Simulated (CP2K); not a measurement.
# Inner-shell spectrum of carboxyoxirane, part 3 of 3

Aim: the absorption lines of gas-phase carboxyoxirane (C K edge), atom by atom, and how they depend on functional, basis and the core-level correction.

CP2K 2026.2; core excitations of carboxyoxirane by linear-response TDDFT with core-valence separation.

So far. Step 5 (Another functional, C K edge): Against PBEh(45%) in aug-cc-pVDZ, the leading lines move by +3.60 eV (C2, to 286.94), +4.35 eV (C4, to 288.24) and +3.96 eV (C5, to 288.56); the strength of C2's goes from 0.0739 to 0.0830. The next line of C2 over the strength cut lies 6.22 eV higher, against 4.83.

## Step 7: Full TDDFT, C K edge

Level of this step: core excitations by linear-response TDDFT with core-valence separation, all-electron GAPW, PBEh(45%) (CP2K).

Changed: the Tamm–Dancoff approximation dropped. The orbitals of the earlier run with this functional and basis are copied in, so most of the SCF is skipped.

Contents of run.inp:

```
&GLOBAL
  PROJECT mol
  RUN_TYPE ENERGY
  PRINT_LEVEL LOW
  PREFERRED_DIAG_LIBRARY SCALAPACK
&END GLOBAL
&FORCE_EVAL
  &DFT
    BASIS_SET_FILE_NAME EMSL_BASIS_SETS
    POTENTIAL_FILE_NAME POTENTIAL
    AUTO_BASIS RI_XAS MEDIUM
    CHARGE 0
    &MGRID
      CUTOFF 300
      REL_CUTOFF 50
      NGRIDS 5
    &END MGRID
    &QS
      METHOD GAPW
    &END QS
    &POISSON
      PERIODIC NONE
      PSOLVER WAVELET
    &END POISSON
    &SCF
      SCF_GUESS RESTART
      EPS_SCF 1.0E-07
      MAX_SCF 60
    &END SCF
    &XC
      &XC_FUNCTIONAL
        &HYB_GGA_XC_PBEH
          _BETA 0.45
        &END HYB_GGA_XC_PBEH
      &END XC_FUNCTIONAL
      &HF
        FRACTION 0.45
        &MEMORY
          MAX_MEMORY 4800
        &END MEMORY
      &END HF
    &END XC
    &XAS_TDP
      &DONOR_STATES
        DEFINE_EXCITED BY_INDEX
        ATOM_LIST 2 4 5
        STATE_TYPES 1s 1s 1s
        N_SEARCH 6
        LOCALIZE
      &END DONOR_STATES
      TAMM_DANCOFF F
      N_EXCITED 30
      GRID C 150 200
      &KERNEL
        RI_REGION 3
        &XC_FUNCTIONAL
          &HYB_GGA_XC_PBEH
            _BETA 0.45
          &END HYB_GGA_XC_PBEH
        &END XC_FUNCTIONAL
        &EXACT_EXCHANGE
          FRACTION 0.45
        &END EXACT_EXCHANGE
      &END KERNEL
    &END XAS_TDP
    &LOCALIZE
    &END LOCALIZE
  &END DFT
  &SUBSYS
    &CELL
      ABC 13 13 13
      PERIODIC NONE
    &END CELL
    &TOPOLOGY
      &CENTER_COORDINATES
      &END CENTER_COORDINATES
    &END TOPOLOGY
    &COORD
      O     1.796785   -1.277314    0.580097
      C     1.060719   -0.469751    0.042156
      O     1.509921    0.573669   -0.729390
      C    -0.437435   -0.540789    0.183604
      C    -1.338086    0.594806   -0.064709
      O    -0.964629    0.235946    1.291685
      H     2.488679    0.521877   -0.692901
      H    -0.815573   -1.565134    0.135713
      H    -2.380301    0.389596   -0.322060
      H    -0.920082    1.537094   -0.424196
    &END COORD
    &KIND O
      BASIS_SET aug-cc-pVDZ
      POTENTIAL ALL
    &END KIND
    &KIND C
      BASIS_SET aug-cc-pVDZ
      POTENTIAL ALL
    &END KIND
    &KIND H
      BASIS_SET aug-cc-pVDZ
      POTENTIAL ALL
    &END KIND
  &END SUBSYS
&END FORCE_EVAL
```

Launch:

```sh
$ OMP_NUM_THREADS=2 cp2k.psmp -i run.inp -o run.out
```

Numbers of over 12 decimals in the logs are rounded to 6 here.

The log of the run:

```text
 [... SCF ...]
 Total energy:                                              -342.045521
 [...]
  # Start of calculations for donor state of type 1s for atom   4 of kind C
    The following localized MO(s) have been associated with the donor state(s)
    based on the overlap with the components of a minimal STO basis:
                                             Spin   MO index     overlap(sum)
                                                1          5          0.98965
[...]
Mulliken population analysis retricted to the associated MO(s) yields:
                                                  Spin  MO index     charge
                                                     1         4      0.995
    Calculations done:
    First singlet XAS excitation energy (eV):                283.337526
  !===========================================================================!
  !     End of TDDFPT driven X-rays absorption spectroscopy calculations      !
  !===========================================================================!
 ENERGY| Total FORCE_EVAL ( QS ) energy [hartree]           -342.045521
```

It took 23 s on 2 threads of Arm Neoverse V2, shared host; peak memory 1.7 GiB; 41 s of CPU time.

Against PBEh(45%) in aug-cc-pVDZ, the leading lines stay where they were.

## Step 8: Another input, C K edge

In this try the input is made faulty on purpose, to show what that does.

Contents of run.inp:

```
&GLOBAL
  PROJECT mol
  RUN_TYPE ENERGY
  PRINT_LEVEL LOW
  PREFERRED_DIAG_LIBRARY SCALAPACK
&END GLOBAL
&FORCE_EVAL
  &DFT
    BASIS_SET_FILE_NAME EMSL_BASIS_SETS
    POTENTIAL_FILE_NAME POTENTIAL
    AUTO_BASIS RI_XAS MEDIUM
    CHARGE 0
    &MGRID
      CUTOFF 300
      REL_CUTOFF 50
      NGRIDS 5
    &END MGRID
    &QS
      METHOD GAPW
    &END QS
    &POISSON
      PERIODIC NONE
      PSOLVER WAVELET
    &END POISSON
    &SCF
      SCF_GUESS RESTART
      EPS_SCF 1.0E-07
      MAX_SCF 60
    &END SCF
    &XC
      &XC_FUNCTIONAL
        &HYB_GGA_XC_PBEH
          _BETA 0.45
        &END HYB_GGA_XC_PBEH
      &END XC_FUNCTIONAL
      &HF
        FRACTION 0.45
        &MEMORY
          MAX_MEMORY 4800
        &END MEMORY
      &END HF
    &END XC
    &XAS_TDP
      &DONOR_STATES
        DEFINE_EXCITED BY_INDEX
        ATOM_LIST 2 4 5
        STATE_TYPES 1s 1s 1s
        N_SEARCH 6
        LOCALIZE
      &END DONOR_STATES
      TAMM_DANCOFF T
      N_EXCITED 2
      GRID C 150 200
      &KERNEL
        RI_REGION 3
        &XC_FUNCTIONAL
          &HYB_GGA_XC_PBEH
            _BETA 0.45
          &END HYB_GGA_XC_PBEH
        &END XC_FUNCTIONAL
        &EXACT_EXCHANGE
          FRACTION 0.45
        &END EXACT_EXCHANGE
      &END KERNEL
    &END XAS_TDP
    &LOCALIZE
    &END LOCALIZE
  &END DFT
  &SUBSYS
    &CELL
      ABC 13 13 13
      PERIODIC NONE
    &END CELL
    &TOPOLOGY
      &CENTER_COORDINATES
      &END CENTER_COORDINATES
    &END TOPOLOGY
    &COORD
      O     1.796785   -1.277314    0.580097
      C     1.060719   -0.469751    0.042156
      O     1.509921    0.573669   -0.729390
      C    -0.437435   -0.540789    0.183604
      C    -1.338086    0.594806   -0.064709
      O    -0.964629    0.235946    1.291685
      H     2.488679    0.521877   -0.692901
      H    -0.815573   -1.565134    0.135713
      H    -2.380301    0.389596   -0.322060
      H    -0.920082    1.537094   -0.424196
    &END COORD
    &KIND O
      BASIS_SET aug-cc-pVDZ
      POTENTIAL ALL
    &END KIND
    &KIND C
      BASIS_SET aug-cc-pVDZ
      POTENTIAL ALL
    &END KIND
    &KIND H
      BASIS_SET aug-cc-pVDZ
      POTENTIAL ALL
    &END KIND
  &END SUBSYS
&END FORCE_EVAL
```

The log of the run:

```text
 [... SCF ...]
 Total energy:                                              -342.045521
 [...]
  # Start of calculations for donor state of type 1s for atom   4 of kind C
    The following localized MO(s) have been associated with the donor state(s)
    based on the overlap with the components of a minimal STO basis:
                                             Spin   MO index     overlap(sum)
                                                1          5          0.98965
[...]
Mulliken population analysis retricted to the associated MO(s) yields:
                                                  Spin  MO index     charge
                                                     1         4      0.995
    Calculations done:
    First singlet XAS excitation energy (eV):                283.339018
  !===========================================================================!
  !     End of TDDFPT driven X-rays absorption spectroscopy calculations      !
  !===========================================================================!
 ENERGY| Total FORCE_EVAL ( QS ) energy [hartree]           -342.045521
```

Run time: 23 s. Hardware: 2 threads; peak memory 1.7 GiB; 40 s of CPU time.

The input has a fault: far too few excited states. Against PBEh(45%) in aug-cc-pVDZ, the leading lines stay where they were.

```csv
atom,energy (eV),states,"strength, one atom"
C2 (bonded to C and 2 O),283.34,1,0.0739
,288.17,1,0.0043
"C4 (bonded to 2 C, O and H)",283.89,1,0.0218
,286.05,1,0.0212
"C5 (bonded to C, O and 2 H)",284.60,1,0.0489
,285.11,1,0.0076
```

## Step 9: The C K edge level by level

```
           level  exact exchange (%)  C2 (eV)  C4 (eV)  C5 (eV)
       PBEh(45%)                  45   283.34   283.89   284.60
       PBEh(60%)                  60   286.94   288.24   288.56
PBEh(45%) + GW2X                  45   290.18   290.03   290.99
```

Leading lines.

## Step 10: What came out

- C 1s ionisation energy, PBEh(45%) + GW2X: C2 297.20, C4 294.42 and C5 294.33 eV
- C K edge, leading lines, PBEh(45%) + GW2X: C2 290.18 eV, C4 290.03 eV and C5 290.99 eV

At the C K edge the leading line of C2 moves from 283.3 eV (PBEh(45%)) to 286.9 eV (PBEh(60%)); with GW2X it lies at 290.2 eV (PBEh(45%)). At PBEh(45%) + GW2X the leading lines run from C4 (bonded to 2 C, O and H) to C5 (bonded to C, O and 2 H) over 0.96 eV. Lines are vertical, at one geometry, with no vibrational structure. GW2X ionisation energies and lines can be off by 1 to 2 eV either way, and a good line position may hide errors that cancel. These values hold no scalar relativity, about 0.1 eV for C 1s. Rydberg lines, and the discretised continuum above threshold, depend on the basis and the box.

[Banner, clock and machine lines of the logs are left out without a mark of their own.]

[Logs are printed without paths, hosts, clocks, repeated set-up lines and the standing remarks that a program may print on its own settings, such as how far it seeks lower states.]

[Hosts, paths, dates, database ids (printed as entryN), source tags and the programs' standing remarks are cut or masked in the printed files.]
